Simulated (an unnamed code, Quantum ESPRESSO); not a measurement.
# Charging honeycomb PN, 1 layer, part 2 of 5

Aim: potential against charge for honeycomb PN, 1 layer facing a metal electrode, and the capacitance that follows.

Quantum ESPRESSO 7.5; plane-wave DFT, LDA, GBRV ultrasoft pseudopotentials; geometry by the unnamed code with PAW datasets.

So far: Set-up; Relaxation with the unnamed code.

### 3. SCF with pw.x: charge -0.0194 e

ESM with bc3 puts vacuum below and a metal electrode at the cell's upper end, z = c/2, which holds the counter charge and sets the zero of potential. tot_charge counts missing electrons, so a negative value adds electrons. The energies and forces that the log prints for charged cells are not used here.

Level of this step: plane-wave DFT, LDA, GBRV ultrasoft pseudopotentials (Quantum ESPRESSO 7.5).

The input, q0.in:

```
&control
  prefix = 'q0'
  outdir = './out'
  pseudo_dir = './pseudo'
  calculation = 'scf'
  tprnfor = .true.
/
&system
  ibrav = 0
  nat = 2
  ntyp = 2
  ecutwfc = 40
  ecutrho = 200
  occupations = 'smearing'
  smearing = 'fd'
  degauss = 0.004
  assume_isolated = 'esm'
  esm_bc = 'bc3'
  tot_charge = -0.0194
/
&electrons
  conv_thr = 1e-08
  mixing_beta = 0.4
  electron_maxstep = 120
  mixing_mode = 'local-TF'
/
ATOMIC_SPECIES
  N   14.0070  n_lda_v1.2.uspp.F.UPF
  P   30.9738  p_lda_v1.5.uspp.F.UPF
CELL_PARAMETERS angstrom
  2.72802052999298 -0.00000000000000 0.00000000000000
  -1.36401026499649 2.36253508101941 -0.00000000000000
  0.00000000000000 -0.00000000000000 16.86000000000000
ATOMIC_POSITIONS crystal
  N   0.666666666667 0.333333333333 0.033596884744
  P   0.333333333333 0.666666666667 0.085027077296
K_POINTS automatic
  36 36 1 0 0 0
```

Launch:

```
$ OMP_NUM_THREADS=1 mpirun -n 2 pw.x -nk 2 -in q0.in > q0.out
```

What it wrote:

```text
Program PWSCF v.7.5 starts
[citation notice left out]

     Parallel version (MPI & OpenMP), running on       2 processor cores
     Number of MPI processes:                 2
     Threads/MPI process:                     1

     MPI processes distributed on     1 nodes
[...]
Current dimensions of program PWSCF are:
     Max number of different atomic species (ntypx) = 10
     Max number of k-points (npk) =  40000
     Max angular momentum in pseudopotentials (lmaxx) =  4
     Message from routine setup:
     using ibrav=0 with symmetry is DISCOURAGED, use correct ibrav instead

     K-points division:     npool     =       2
     Subspace diagonalization in iterative solution of the eigenvalue problem:
     a serial algorithm will be used

     G-vector sticks info
     --------------------
     sticks:   dense  smooth     PW     G-vecs:    dense   smooth      PW
     Sum         367     295     91                35093    25131    4495

     Using Slab Decomposition

     bravais-lattice index     =            0
     lattice parameter (alat)  =       5.1552  a.u.
     unit-cell volume          =     733.2973 (a.u.)^3
     number of atoms/cell      =            2
     number of atomic types    =            2
     number of electrons       =        10.02
     number of Kohn-Sham states=            9
     kinetic-energy cutoff     =      40.0000  Ry
     charge density cutoff     =     200.0000  Ry
     scf convergence threshold =      1.0E-08
     mixing beta               =       0.4000
     number of iterations used =            8  local-TF  mixing
     Exchange-correlation=  SLA  PZ   NOGX NOGC
                           (   1   1   0   0   0   0   0)

     Effective Screening Medium Method
     =================================
     Boundary Conditions: Vacuum-Slab-Metal
     total charge in unit cell        =  -0.0194
     grid points for fit at edges     =        4

     celldm(1)=   5.155212  celldm(2)=   0.000000  celldm(3)=   0.000000
     celldm(4)=   0.000000  celldm(5)=   0.000000  celldm(6)=   0.000000

     crystal axes: (cart. coord. in units of alat)
               a(1) = (   1.000000  -0.000000   0.000000 )
               a(2) = (  -0.500000   0.866025  -0.000000 )
               a(3) = (   0.000000  -0.000000   6.180305 )

     reciprocal axes: (cart. coord. in units 2 pi/alat)
               b(1) = (  1.000000  0.577350  0.000000 )
               b(2) = (  0.000000  1.154701  0.000000 )
               b(3) = (  0.000000  0.000000  0.161804 )

     PseudoPot. # 1 for N  read from file:
     ./pseudo/n_lda_v1.2.uspp.F.UPF
     Pseudo is Ultrasoft + core correction, Zval =  5.0
     Generated by new atomic code, or converted to UPF format
     Using radial grid of  729 points,  4 beta functions with:
                l(1) =   0
                l(2) =   0
                l(3) =   1
                l(4) =   1
     Q(r) pseudized with  8 coefficients,  rinner =    0.900   0.900   0.900

     PseudoPot. # 2 for P  read from file:
     ./pseudo/p_lda_v1.5.uspp.F.UPF
     Pseudo is Ultrasoft + core correction, Zval =  5.0
     Generated by new atomic code, or converted to UPF format
     Using radial grid of  903 points,  6 beta functions with:
                l(1) =   0
                l(2) =   0
                l(3) =   1
                l(4) =   1
                l(5) =   2
                l(6) =   2
     Q(r) pseudized with  8 coefficients,  rinner =    1.300   1.300   1.300
                                                       1.300   1.300

     atomic species   valence    mass     pseudopotential
     N                 5.00    14.00700     N ( 1.00)
     P                 5.00    30.97380     P ( 1.00)

      6 Sym. Ops. (no inversion) found

   Cartesian axes

     site n.     atom                  positions (alat units)
         1        N      tau(   1) = (   0.5000000   0.2886751   0.2076390  )
         2        P      tau(   2) = (  -0.0000000   0.5773503   0.5254933  )

     number of k points=   127  Fermi-Dirac smearing, width (Ry)=  0.0040

     Number of k-points >= 100: set verbosity='high' to print them.

     Dense  grid:    35093 G-vectors     FFT dimensions: (  24,  24, 144)

     Smooth grid:    25131 G-vectors     FFT dimensions: (  24,  24, 135)

     Initial potential from superposition of free atoms

     starting charge       9.9998, renormalised to      10.0194

     negative rho (up, down):  6.678E-05 0.000E+00
     Starting wfcs are    8 randomized atomic wfcs +    1 random wfcs

     Self-consistent Calculation

     iteration #  1     ecut=    40.00 Ry     beta= 0.40
     Davidson diagonalization with overlap
     ethr =  1.00E-02,  avg # of iterations = 16.1

     negative rho (up, down):  8.291E-05 0.000E+00

     total energy              =     -35.59066392 Ry
     estimated scf accuracy    <       0.45529360 Ry

     iteration #  2     ecut=    40.00 Ry     beta= 0.40
[...]
negative rho (up, down):  1.363E-04 0.000E+00

[...]
total energy              =     -35.59080965 Ry
     estimated scf accuracy    <       0.10781598 Ry

     iteration #  3     ecut=    40.00 Ry     beta= 0.40
[...]
negative rho (up, down):  1.696E-04 0.000E+00

[...]
total energy              =     -35.66756342 Ry
     estimated scf accuracy    <       0.01561771 Ry

     iteration #  4     ecut=    40.00 Ry     beta= 0.40
[...]
c_bands:  1 eigenvalues not converged
     c_bands:  1 eigenvalues not converged
     c_bands:  1 eigenvalues not converged
     c_bands:  2 eigenvalues not converged
     c_bands:  2 eigenvalues not converged
     c_bands:  1 eigenvalues not converged
     c_bands:  1 eigenvalues not converged
     c_bands:  1 eigenvalues not converged
     c_bands:  1 eigenvalues not converged
     c_bands:  3 eigenvalues not converged
     c_bands:  1 eigenvalues not converged
     c_bands:  1 eigenvalues not converged
     c_bands:  1 eigenvalues not converged
     c_bands:  1 eigenvalues not converged
     c_bands:  1 eigenvalues not converged
     c_bands:  4 eigenvalues not converged
     c_bands:  2 eigenvalues not converged
     c_bands:  1 eigenvalues not converged
     c_bands:  1 eigenvalues not converged
[...]
c_bands:  1 eigenvalues not converged
     c_bands:  1 eigenvalues not converged
     c_bands:  1 eigenvalues not converged
     c_bands:  1 eigenvalues not converged
     c_bands:  1 eigenvalues not converged
     c_bands:  1 eigenvalues not converged
[...]
negative rho (up, down):  4.180E-04 0.000E+00

[...]
total energy              =     -35.68226216 Ry
     estimated scf accuracy    <       0.00051243 Ry

     iteration #  6     ecut=    40.00 Ry     beta= 0.40
[...]
c_bands:  1 eigenvalues not converged
     c_bands:  1 eigenvalues not converged
     c_bands:  3 eigenvalues not converged
     c_bands:  2 eigenvalues not converged
     c_bands:  2 eigenvalues not converged
     c_bands:  1 eigenvalues not converged
     c_bands:  2 eigenvalues not converged
     c_bands:  1 eigenvalues not converged
     c_bands:  1 eigenvalues not converged
     c_bands:  1 eigenvalues not converged
     c_bands:  1 eigenvalues not converged
     c_bands:  1 eigenvalues not converged
     c_bands:  1 eigenvalues not converged
     c_bands:  1 eigenvalues not converged
     c_bands:  1 eigenvalues not converged
     c_bands:  1 eigenvalues not converged
     c_bands:  1 eigenvalues not converged
     c_bands:  1 eigenvalues not converged
     c_bands:  2 eigenvalues not converged
     c_bands:  1 eigenvalues not converged
     c_bands:  3 eigenvalues not converged
     c_bands:  1 eigenvalues not converged
     c_bands:  1 eigenvalues not converged
     c_bands:  1 eigenvalues not converged
     c_bands:  1 eigenvalues not converged
     c_bands:  1 eigenvalues not converged
     c_bands:  1 eigenvalues not converged
     c_bands:  1 eigenvalues not converged
     c_bands:  1 eigenvalues not converged
     c_bands:  3 eigenvalues not converged
     c_bands:  2 eigenvalues not converged
     c_bands:  1 eigenvalues not converged
     c_bands:  1 eigenvalues not converged
     c_bands:  1 eigenvalues not converged
     c_bands:  3 eigenvalues not converged
     c_bands:  1 eigenvalues not converged
     c_bands:  1 eigenvalues not converged
     c_bands:  1 eigenvalues not converged
     c_bands:  1 eigenvalues not converged
     c_bands:  2 eigenvalues not converged
     c_bands:  1 eigenvalues not converged
     c_bands:  2 eigenvalues not converged
     c_bands:  3 eigenvalues not converged
     c_bands:  1 eigenvalues not converged
     c_bands:  1 eigenvalues not converged
     c_bands:  1 eigenvalues not converged
     c_bands:  1 eigenvalues not converged
     c_bands:  1 eigenvalues not converged
[...]
negative rho (up, down):  5.810E-04 0.000E+00

[...]
total energy              =     -35.68271220 Ry
     estimated scf accuracy    <       0.00008892 Ry

     iteration #  7     ecut=    40.00 Ry     beta= 0.40
[...]
c_bands:  1 eigenvalues not converged
     c_bands:  2 eigenvalues not converged
     c_bands:  2 eigenvalues not converged
     c_bands:  1 eigenvalues not converged
     c_bands:  1 eigenvalues not converged
     c_bands:  1 eigenvalues not converged
     c_bands:  1 eigenvalues not converged
     c_bands:  1 eigenvalues not converged
     c_bands:  2 eigenvalues not converged
     c_bands:  1 eigenvalues not converged
     c_bands:  1 eigenvalues not converged
     c_bands:  1 eigenvalues not converged
     c_bands:  1 eigenvalues not converged
     c_bands:  1 eigenvalues not converged
     c_bands:  1 eigenvalues not converged
     c_bands:  1 eigenvalues not converged
     c_bands:  1 eigenvalues not converged
     c_bands:  1 eigenvalues not converged
     c_bands:  1 eigenvalues not converged
     c_bands:  1 eigenvalues not converged
     c_bands:  1 eigenvalues not converged
     c_bands:  2 eigenvalues not converged
     c_bands:  1 eigenvalues not converged
     c_bands:  2 eigenvalues not converged
     c_bands:  1 eigenvalues not converged
     c_bands:  1 eigenvalues not converged
[...]
negative rho (up, down):  5.562E-04 0.000E+00

[...]
total energy              =     -35.68282856 Ry
     estimated scf accuracy    <       0.00002338 Ry

     iteration #  8     ecut=    40.00 Ry     beta= 0.40
[...]
c_bands:  1 eigenvalues not converged
[...]
negative rho (up, down):  4.105E-04 0.000E+00

[...]
total energy              =     -35.68285007 Ry
     estimated scf accuracy    <       0.00002152 Ry

     iteration #  9     ecut=    40.00 Ry     beta= 0.40
[...]
negative rho (up, down):  3.746E-04 0.000E+00

[...]
total energy              =     -35.68286085 Ry
     estimated scf accuracy    <       0.00000211 Ry

     iteration # 10     ecut=    40.00 Ry     beta= 0.40
[...]
negative rho (up, down):  3.700E-04 0.000E+00

[...]
total energy              =     -35.68286765 Ry
     estimated scf accuracy    <       0.00000309 Ry

     iteration # 11     ecut=    40.00 Ry     beta= 0.40
[...]
negative rho (up, down):  2.580E-04 0.000E+00

[...]
total energy              =     -35.68288327 Ry
     estimated scf accuracy    <       0.00000181 Ry

     iteration # 12     ecut=    40.00 Ry     beta= 0.40
[...]
negative rho (up, down):  2.197E-04 0.000E+00

[...]
total energy              =     -35.68288765 Ry
     estimated scf accuracy    <       0.00000075 Ry

     iteration # 13     ecut=    40.00 Ry     beta= 0.40
[...]
negative rho (up, down):  2.163E-04 0.000E+00

[...]
total energy              =     -35.68288603 Ry
     estimated scf accuracy    <       0.00000009 Ry

     iteration # 14     ecut=    40.00 Ry     beta= 0.40
[...]
negative rho (up, down):  2.084E-04 0.000E+00

[...]
total energy              =     -35.68288679 Ry
     estimated scf accuracy    <       0.00000021 Ry

     iteration # 15     ecut=    40.00 Ry     beta= 0.40
[...]
negative rho (up, down):  1.989E-04 0.000E+00

[...]
total energy              =     -35.68288747 Ry
     estimated scf accuracy    <       0.00000004 Ry

     iteration # 16     ecut=    40.00 Ry     beta= 0.40
[...]
negative rho (up, down):  1.977E-04 0.000E+00

[...]
End of self-consistent calculation

     Number of k-points >= 100: set verbosity='high' to print the bands.

     the Fermi energy is    -2.0631 ev

!    total energy              =     -35.68288734 Ry
     estimated scf accuracy    <          1.1E-09 Ry
     smearing contrib. (-TS)   =      -0.00018423 Ry
     internal energy E=F+TS    =     -35.68270311 Ry

     The total energy is F=E-TS. E is the sum of the following terms:
     one-electron contribution =   -1453.86267747 Ry
     hartree contribution      =     728.53310007 Ry
     xc contribution           =     -11.27574964 Ry
     ewald contribution        =     700.92262393 Ry

     convergence has been achieved in  16 iterations

     negative rho (up, down):  1.977E-04 0.000E+00

     Forces acting on atoms (cartesian axes, Ry/au):

     atom    1 type  1   force =     0.00000000    0.00000000    0.02452866
     atom    2 type  2   force =     0.00000000   -0.00000000   -0.02434296

     Total force =     0.034558     Total SCF correction =     0.000058

[...]
=------------------------------------------------------------------------------=
   JOB DONE.
=------------------------------------------------------------------------------=
[...]
```

Read from the output:

- Fermi energy: -2.063 eV
- vacuum line at the lower end of the cell, over the Fermi level: 6.014 eV
- slope of the potential above: -0.5451 eV/Å
- vacuum line at the upper end of the cell, over the Fermi level: 2.063 eV

Electrostatic potential energy of an electron; zero at the Fermi level. Table of potential energy, planar mean by z:

z (Å), potential energy, planar mean (eV) and a bar from the least value:
```
     -8.0        6.0 ##############################
     -7.5        6.0 ##############################
     -7.0        6.0 ##############################
     -6.5        6.0 ##############################
     -6.0        6.0 ##############################
     -5.5        6.0 ##############################
     -5.0        6.0 ##############################
     -4.5        6.0 ##############################
     -4.0        6.0 ##############################
     -3.5        6.0 ##############################
     -3.0        6.0 ##############################
     -2.5        6.0 ##############################
     -2.0        6.0 ##############################
     -1.5        6.0 ##############################
     -1.0        5.8 ##############################
     -0.5        5.1 #############################
      0.0        0.7 #########################
      0.5      -14.5 #########
      1.0      -19.0 ####
      1.5      -23.1 
      2.0       -8.2 ###############
      2.5        1.6 #########################
      3.0        4.1 ############################
      3.5        4.5 ############################
      4.0        4.4 ############################
      4.5        4.2 ############################
      5.0        3.9 ############################
      5.5        3.7 ############################
      6.0        3.4 ###########################
      6.5        3.1 ###########################
      7.0        2.8 ###########################
      7.5        2.6 ##########################
      8.0        2.3 ##########################
```

The run needed 16 iterations to bring the estimated error under 1e-08 Ry.

Inside the slab this potential holds the local part of the pseudopotentials, which can be repulsive at the nuclei; only its value in the vacuum has a meaning of its own.

Gauss's law asks for a slope of 180.95 q/A = -0.545 eV/Å in the gap; the run gives -0.545.

### 4. SCF with pw.x: charge -0.0097 e

The charge is stepped; where the run before has converged, its density is the start.

q1.in, as its differences from the input of step 3:

```diff
@@ -1,3 +1,3 @@
 &control
-  prefix = 'q0'
+  prefix = 'q1'
   outdir = './out'
@@ -18,3 +18,3 @@
   esm_bc = 'bc3'
-  tot_charge = -0.0194
+  tot_charge = -0.0097
 /
@@ -25,2 +25,3 @@
   mixing_mode = 'local-TF'
+  startingpot = 'file'
 /
```

Launch:

```
$ cp -r out/q0.save out/q1.save
$ OMP_NUM_THREADS=1 mpirun -n 2 pw.x -nk 2 -in q1.in > q1.out
```

What it wrote:

```text
[banner, memory and clock lines left out]
Program PWSCF v.7.5 starts
[...]
Message from routine setup:
[...]
number of electrons       =        10.01
     number of Kohn-Sham states=            9
     kinetic-energy cutoff     =      40.0000  Ry
     charge density cutoff     =     200.0000  Ry
[...]
number of k points=   127  Fermi-Dirac smearing, width (Ry)=  0.0040
[...]
Dense  grid:    35093 G-vectors     FFT dimensions: (  24,  24, 144)
[...]
The initial density is read from file :
[...]
negative rho (up, down):  1.975E-04 0.000E+00
     Starting wfcs are    8 randomized atomic wfcs +    1 random wfcs
[...]
negative rho (up, down):  1.310E-04 0.000E+00
[...]
estimated scf accuracy    <       0.00250212 Ry
[...]
negative rho (up, down):  1.394E-04 0.000E+00
[...]
estimated scf accuracy    <       0.00068184 Ry
[...]
negative rho (up, down):  2.175E-04 0.000E+00
[...]
estimated scf accuracy    <       0.00022726 Ry
[...]
negative rho (up, down):  1.797E-04 0.000E+00
[...]
estimated scf accuracy    <       0.00006601 Ry
[...]
negative rho (up, down):  1.321E-04 0.000E+00
[...]
estimated scf accuracy    <       0.00000993 Ry
[...]
negative rho (up, down):  1.076E-04 0.000E+00
[...]
estimated scf accuracy    <       0.00000865 Ry
[...]
negative rho (up, down):  1.062E-04 0.000E+00
[...]
estimated scf accuracy    <       0.00000263 Ry
[...]
negative rho (up, down):  1.202E-04 0.000E+00
[...]
estimated scf accuracy    <       0.00000216 Ry
[...]
negative rho (up, down):  1.706E-04 0.000E+00
[...]
estimated scf accuracy    <       0.00000072 Ry
[...]
negative rho (up, down):  1.865E-04 0.000E+00
[...]
estimated scf accuracy    <       0.00000074 Ry
[...]
negative rho (up, down):  1.998E-04 0.000E+00
[...]
estimated scf accuracy    <       0.00000025 Ry
[...]
negative rho (up, down):  1.974E-04 0.000E+00
[...]
estimated scf accuracy    <       0.00000008 Ry
[...]
negative rho (up, down):  2.033E-04 0.000E+00
[...]
the Fermi energy is    -3.6309 ev
!    total energy              =     -35.68085924 Ry
     estimated scf accuracy    <          7.7E-09 Ry
     smearing contrib. (-TS)   =      -0.00011866 Ry
     internal energy E=F+TS    =     -35.68074058 Ry
[...]
one-electron contribution =   -1452.74446646 Ry
     hartree contribution      =     727.41209861 Ry
     xc contribution           =     -11.27099665 Ry
     ewald contribution        =     700.92262393 Ry
     convergence has been achieved in  13 iterations
     negative rho (up, down):  2.033E-04 0.000E+00
[...]
Total force =     0.032267     Total SCF correction =     0.000273
[...]
```

This step gave:

- Fermi energy: -3.631 eV
- vacuum line at the lower end of the cell, over the Fermi level: 6.059 eV
- slope of the potential above: -0.2726 eV/Å
- vacuum line at the upper end of the cell, over the Fermi level: 3.631 eV

The electrode's potential over the Fermi level goes from 2.063 to 3.631 eV, the far face's from 6.014 to 6.059 eV.

[end of part 2 of 5]

[Logs are printed without paths, hosts, clocks, repeated set-up lines and the standing remarks that a program may print on its own settings, such as how far it seeks lower states.]

[Hosts, paths, dates, database ids (printed as entryN), source tags and the programs' standing remarks are cut or masked in the printed files.]

[Maps of the electrostatic potential energy from the unnamed code leave out the sawtooth potential of an applied field or a dipole correction, so their vacuum need not be flat; planar profiles and work functions include it.]
